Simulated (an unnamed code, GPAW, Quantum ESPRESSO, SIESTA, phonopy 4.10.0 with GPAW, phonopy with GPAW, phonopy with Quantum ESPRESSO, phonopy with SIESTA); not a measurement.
# CsSbTe3 (Pm-3m): frozen phonons in the unit cell, part 2 of 2

Aim: the zone-centre modes of CsSbTe3 (Pm-3m) from the forces on displaced atoms, in more than one program.

Quantum ESPRESSO 7.5; DFT PBE, plane waves, GBRV ultrasoft pseudopotentials (first level; the others are named where they enter).

So far. Step 5 (From forces to phonons, Quantum ESPRESSO PBE (own cell)): The lowest optical mode at Γ is imaginary, 86i cm⁻¹. Step 6 (Forces on displaced atoms, GPAW PBE dzp): The largest force components lie between 0.014 and 0.059 eV/Å. The forces don't sum to zero: up to 0.029 eV/Å is left over, a ripple of the grid that the frequencies inherit.

The structure was built from a prototype and need not be the compound's stable phase.

## 7. Force constants by phonopy, GPAW PBE dzp

Level of this step: DFT PBE, scalar-relativistic, numerical atomic orbitals (dzp), GPAW PAW setups (phonopy 4.10.0 with GPAW).

phonons.py reads:

```python
import numpy as np
import phonopy

ph = phonopy.load('phonopy_disp.yaml', produce_fc=False, is_nac=False)
f = np.load('forces.npy')
ph.forces = f - f.mean(axis=1, keepdims=True)
ph.produce_force_constants()
ph.symmetrize_force_constants()
ph.run_qpoints([[0, 0, 0]])
print('THz', np.round(ph.qpoints.frequencies[0], 3))
ph.set_irreps([0, 0, 0], degeneracy_tolerance=0.05)
ph.show_irreps()
```

The run is started by

```bash
> python phonons.py
```

What it wrote:

```text
THz [-2.795 -2.795 -2.795 -1.339 -1.339 -1.339 -1.271 -1.271 -1.271 -0.564
 -0.564 -0.564 -0.     0.     0.   ]

-------------------------------
  Irreducible representations
-------------------------------
q-point: [0. 0. 0.]
Point group: m-3m
Point group at q-point: m-3m

Original rotation matrices:

     1         2         3         4         5         6
 --------  --------  --------  --------  --------  --------
  1  0  0  -1  0  0   0 -1  0   0  1  0  -1  0  0   1  0  0
  0  1  0   0 -1  0   1  0  0  -1  0  0   0 -1  0   0  1  0
  0  0  1   0  0 -1   0  0  1   0  0 -1   0  0  1   0  0 -1

     7         8         9        10        11        12
 --------  --------  --------  --------  --------  --------
  0  1  0   0 -1  0   1  0  0  -1  0  0   0 -1  0   0  1  0
 -1  0  0   1  0  0   0 -1  0   0  1  0  -1  0  0   1  0  0
  0  0  1   0  0 -1   0  0 -1   0  0  1   0  0 -1   0  0  1

    13        14        15        16        17        18
 --------  --------  --------  --------  --------  --------
 -1  0  0   1  0  0   0  1  0   0 -1  0   0  0  1   0  0 -1
  0  1  0   0 -1  0   1  0  0  -1  0  0   1  0  0  -1  0  0
  0  0 -1   0  0  1   0  0 -1   0  0  1   0  1  0   0 -1  0

    19        20        21        22        23        24
 --------  --------  --------  --------  --------  --------
  0  0  1   0  0 -1   0  0  1   0  0 -1   0  0  1   0  0 -1
  0 -1  0   0  1  0  -1  0  0   1  0  0   0  1  0   0 -1  0
  1  0  0  -1  0  0   0 -1  0   0  1  0  -1  0  0   1  0  0

    25        26        27        28        29        30
 --------  --------  --------  --------  --------  --------
  0  0 -1   0  0  1   0  0 -1   0  0  1   0  0 -1   0  0  1
  1  0  0  -1  0  0   0 -1  0   0  1  0  -1  0  0   1  0  0
  0 -1  0   0  1  0  -1  0  0   1  0  0   0  1  0   0 -1  0

    31        32        33        34        35        36
 --------  --------  --------  --------  --------  --------
  0  0 -1   0  0  1   0  1  0   0 -1  0   1  0  0  -1  0  0
[...]
37        38        39        40        41        42
 --------  --------  --------  --------  --------  --------
[...]
43        44        45        46        47        48
 --------  --------  --------  --------  --------  --------
[...]
Transformation matrix:

 1.000  0.000  0.000
 0.000  1.000  0.000
 0.000  0.000  1.000

Rotation matrices after transformation matrix:

     E         i        C4        S4       C4^2       sgh
 --------  --------  --------  --------  --------  --------
[...]
C4        S4       C4^2       sgh       C2        sgd
 --------  --------  --------  --------  --------  --------
[...]
C4^2       sgh       C2        sgd       C3        S6
 --------  --------  --------  --------  --------  --------
[...]
C2        sgd       C3        S6        C4        S4
 --------  --------  --------  --------  --------  --------
[...]
C3        S6        C2        sgd       C3        S6
 --------  --------  --------  --------  --------  --------
[...]
C4        S4        C3        S6        C4        S4
 --------  --------  --------  --------  --------  --------
[...]
0  1  0   0 -1  0   0  0  1   0  0 -1   0  0  1   0  0 -1
  1  0  0  -1  0  0   1  0  0  -1  0  0   0 -1  0   0  1  0

    C3        S6        C2        sgd       C3        S6
 --------  --------  --------  --------  --------  --------
  0 -1  0   0  1  0  -1  0  0   1  0  0   0 -1  0   0  1  0
  0  0  1   0  0 -1   0  0  1   0  0 -1   0  0 -1   0  0  1
 -1  0  0   1  0  0   0  1  0   0 -1  0   1  0  0  -1  0  0

    C2        sgd       C3        S6        C4        S4
 --------  --------  --------  --------  --------  --------
 -1  0  0   1  0  0   0  1  0   0 -1  0   1  0  0  -1  0  0
  0  0 -1   0  0  1   0  0 -1   0  0  1   0  0 -1   0  0  1
  0 -1  0   0  1  0  -1  0  0   1  0  0   0  1  0   0 -1  0

Character table:

  1 (  -2.795): T1u
    ( 3,   0.0) ( 3, 180.0) ( 1,   0.0) ( 1, 180.0) ( 1, 180.0) ( 1,   0.0)
    ( 1,   0.0) ( 1, 180.0) ( 1, 180.0) ( 1,   0.0) ( 1, 180.0) ( 1,   0.0)
    ( 1, 180.0) ( 1,   0.0) ( 1, 180.0) ( 1,   0.0) ( 0,   0.0) ( 0,   0.0)
    ( 1, 180.0) ( 1,   0.0) ( 0,   0.0) ( 0,   0.0) ( 1,   0.0) ( 1, 180.0)
    ( 0,   0.0) ( 0,   0.0) ( 1, 180.0) ( 1,   0.0) ( 0,   0.0) ( 0,   0.0)
    ( 1,   0.0) ( 1, 180.0) ( 0,   0.0) ( 0,   0.0) ( 1,   0.0) ( 1, 180.0)
    ( 0,   0.0) ( 0,   0.0) ( 1, 180.0) ( 1,   0.0) ( 0,   0.0) ( 0,   0.0)
    ( 1, 180.0) ( 1,   0.0) ( 0,   0.0) ( 0,   0.0) ( 1,   0.0) ( 1, 180.0)

  4 (  -1.339): T2u
    ( 3,   0.0) ( 3, 180.0) ( 1, 180.0) ( 1,   0.0) ( 1, 180.0) ( 1,   0.0)
    ( 1, 180.0) ( 1,   0.0) ( 1, 180.0) ( 1,   0.0) ( 1,   0.0) ( 1, 180.0)
    ( 1, 180.0) ( 1,   0.0) ( 1,   0.0) ( 1, 180.0) ( 0,   0.0) ( 0,   0.0)
    ( 1,   0.0) ( 1, 180.0) ( 0,   0.0) ( 0,   0.0) ( 1, 180.0) ( 1,   0.0)
    ( 0,   0.0) ( 0,   0.0) ( 1,   0.0) ( 1, 180.0) ( 0,   0.0) ( 0,   0.0)
    ( 1, 180.0) ( 1,   0.0) ( 0,   0.0) ( 0,   0.0) ( 1, 180.0) ( 1,   0.0)
    ( 0,   0.0) ( 0,   0.0) ( 1,   0.0) ( 1, 180.0) ( 0,   0.0) ( 0,   0.0)
    ( 1,   0.0) ( 1, 180.0) ( 0,   0.0) ( 0,   0.0) ( 1, 180.0) ( 1,   0.0)

  7 (  -1.271): T1u
[...]
10 (  -0.564): T1u
[...]
13 (  -0.000): T1u
    ( 3,   0.0) ( 3, 180.0) ( 1,   0.0) ( 1, 180.0) ( 1, 180.0) ( 1,   0.0)
    ( 1,   0.0) ( 1, 180.0) ( 1, 180.0) ( 1,   0.0) ( 1, 180.0) ( 1,   0.0)
    ( 1, 180.0) ( 1,   0.0) ( 1, 180.0) ( 1,   0.0) ( 0,   0.0) ( 0,   0.0)
    ( 1, 180.0) ( 1,   0.0) ( 0,   0.0) ( 0,   0.0) ( 1,   0.0) ( 1, 180.0)
    ( 0,   0.0) ( 0,   0.0) ( 1, 180.0) ( 1,   0.0) ( 0,   0.0) ( 0,   0.0)
    ( 1,   0.0) ( 1, 180.0) ( 0,   0.0) ( 0,   0.0) ( 1,   0.0) ( 1, 180.0)
    ( 0,   0.0) ( 0,   0.0) ( 1, 180.0) ( 1,   0.0) ( 0,   0.0) ( 0,   0.0)
    ( 1, 180.0) ( 1,   0.0) ( 0,   0.0) ( 0,   0.0) ( 1,   0.0) ( 1, 180.0)
```

Worked out from the results:

```yaml
highest_optical_zone_centre_mode_no_lo_to_term: -18.8 cm⁻¹
lowest_optical_zone_centre_mode: -93.23 cm⁻¹
```

No LO-TO term; unit eigenvectors of the mass-weighted matrix. The modes at Γ (shares of kinetic energy by element, %) (negative means imaginary):

| mode | frequency (cm⁻¹) | symmetry | Cs % | Sb % | Te % |
| --- | --- | --- | --- | --- | --- |
| 1 | -93.2 | T1u | 0 | 77 | 23 |
| 2 | -93.2 | T1u | 0 | 77 | 23 |
| 3 | -93.2 | T1u | 0 | 77 | 23 |
| 4 | -44.7 | T2u | 0 | 0 | 100 |
| 5 | -44.7 | T2u | 0 | 0 | 100 |
| 6 | -44.7 | T2u | 0 | 0 | 100 |
| 7 | -42.4 | T1u | 15 | 0 | 85 |
| 8 | -42.4 | T1u | 15 | 0 | 85 |
| 9 | -42.4 | T1u | 15 | 0 | 85 |
| 10 | -18.8 | T1u | 64 | 4 | 33 |
| 11 | -18.8 | T1u | 64 | 4 | 33 |
| 12 | -18.8 | T1u | 64 | 4 | 33 |
| 13 | 0.0 | T1u | 21 | 19 | 60 |
| 14 | 0.0 | T1u | 21 | 19 | 60 |
| 15 | 0.0 | T1u | 21 | 19 | 60 |

Displacements in mode 2 (-93.2 cm⁻¹), the largest set to 1:
```
Cs1 -0.04  0.00  0.00
Sb2  1.00  0.00  0.00
Te3 -0.33  0.00  0.00
Te4 -0.33  0.00  0.00
Te5 -0.24  0.00  0.00
```

Displacements in mode 4 (-44.7 cm⁻¹), the largest set to 1:
```
Cs1  0.00  0.00  0.00
Sb2  0.00  0.00  0.00
Te3 -0.09  0.11  0.00
Te4  0.09  0.00  1.00
Te5  0.00 -0.11 -1.00
```

The highest optical mode goes from 45 cm⁻¹ in the first level to 19i cm⁻¹ in the same cell.

## 8. The two compared: Quantum ESPRESSO PBE GBRV ultrasoft 40 (own cell) and GPAW PBE dzp

Both runs label their modes, so like is set beside like.

Numbers from this step:

```
root-mean-square difference : 35.53 cm⁻¹
largest difference          : 64.08 cm⁻¹
```

Optical modes, paired by symmetry label. Frequencies side by side, by row:

| q (reciprocal lattice) | mode | Quantum ESPRESSO PBE GBRV ultrasoft 40 (own cell) (cm⁻¹) | GPAW PBE dzp (cm⁻¹) |
| --- | --- | --- | --- |
| 0 0 0 | 1 | -85.57 | -93.23 |
| 0 0 0 | 2 | -85.57 | -93.23 |
| 0 0 0 | 3 | -85.57 | -93.23 |
| 0 0 0 | 4 | -25.82 | -42.39 |
| 0 0 0 | 5 | -25.82 | -42.39 |
| 0 0 0 | 6 | -25.82 | -42.39 |
| 0 0 0 | 7 | -19.97 | -44.67 |
| 0 0 0 | 8 | -19.97 | -44.67 |
| 0 0 0 | 9 | -19.97 | -44.67 |
| 0 0 0 | 13 | 45.28 | -18.8 |
| 0 0 0 | 14 | 45.28 | -18.8 |
| 0 0 0 | 15 | 45.28 | -18.8 |

The largest difference on the solved modes is 64.1 cm⁻¹, 75 % of the first level's largest frequency in size, on a mode that goes from 45 to 19i cm⁻¹.

## 9. The ladder

Results are set side by side.

Optical modes at the zone centre, no LO-TO term. Levels:

| level | volume (Å³/atom) | highest (cm⁻¹) | median (cm⁻¹) | lowest optical (cm⁻¹) | imaginary modes |
| --- | --- | --- | --- | --- | --- |
| Quantum ESPRESSO PBE GBRV ultrasoft 40 (own cell) | 41.9 | 45.3 | -22.9 | -85.6 | 9 |
| GPAW PBE dzp | 41.9 | -18.8 | -43.5 | -93.2 | 12 |

The highest mode spans -18.8 to 45.3 cm⁻¹ over the rows.

## 10. Outcome

```json
{
  "space group after relaxation": "Pm-3m",
  "highest and lowest optical mode, Quantum ESPRESSO PBE GBRV ultrasoft 40 (own cell)": "45 and -86 cm⁻¹",
  "highest and lowest optical mode, GPAW PBE dzp": "-19 and -93 cm⁻¹",
  "highest optical zone-centre mode (no LO-TO term) (first level)": "45.3 cm⁻¹"
}
```

With Quantum ESPRESSO PBE the optical modes of CsSbTe3 at the zone centre run from 86i to 45 cm⁻¹, so the structure is a saddle point at this level. In the first level's cell, GPAW PBE dzp misses Quantum ESPRESSO PBE GBRV ultrasoft 40 by 42 % of its largest frequency in size (root mean square). Imaginary modes count as negative numbers here; near zero a small change of the force constants moves a frequency far, so these shares overstate differences in soft modes and another measure could rank the levels otherwise. The forces of GPAW PBE dzp don't sum to zero, a ripple of the grid, which takes part in the differences above. Run on this crystal but set aside and not shown: SIESTA PBE TZP (a faulty published potential; it missed the first level by 59 % in the root mean square). Every level has imaginary modes at the zone centre, so this structure is a saddle point. Left out of this account: PBE with numerical atomic orbitals (TZP), PseudoDojo NC converted to PSML, since a potential file or the pair correction is known to be faulty here. What is said of the levels holds for those shown. These are harmonic frequencies at zero temperature: anharmonic shifts and linewidths and thermal expansion are left out. Spin-orbit coupling is left out, which can matter for the heavy elements here. The functional closes or nearly closes the gap here, so the crystal was run with smearing as for a metal, whatever it is in nature. The structure is a hypothetical one, built on a prototype. The electrons are smeared by 0.1 eV in the forces, which acts like an electron temperature; in a metal or semimetal, modes can move by several per cent with it and with the k mesh.

Measured cost of this study's runs, whether or not they are used above (PBE, CsSbTe3, 5 atoms), on shared hosts:

| program | run | k-mesh | cutoff | basis | supercell | hardware | wall time |
| --- | --- | --- | --- | --- | --- | --- | --- |
| unnamed code | SCF | 4×4×4 | 420 eV | – | – | 4 threads of Arm Neoverse V1 | 1.8 s |

[Host names and launcher messages were left out of these logs when they were recorded.]

[Logs are printed without paths, hosts, clocks, repeated set-up lines and the standing remarks that a program may print on its own settings, such as how far it seeks lower states.]

[Hosts, paths, dates, database ids (printed as entryN), source tags and the programs' standing remarks are cut or masked in the printed files.]
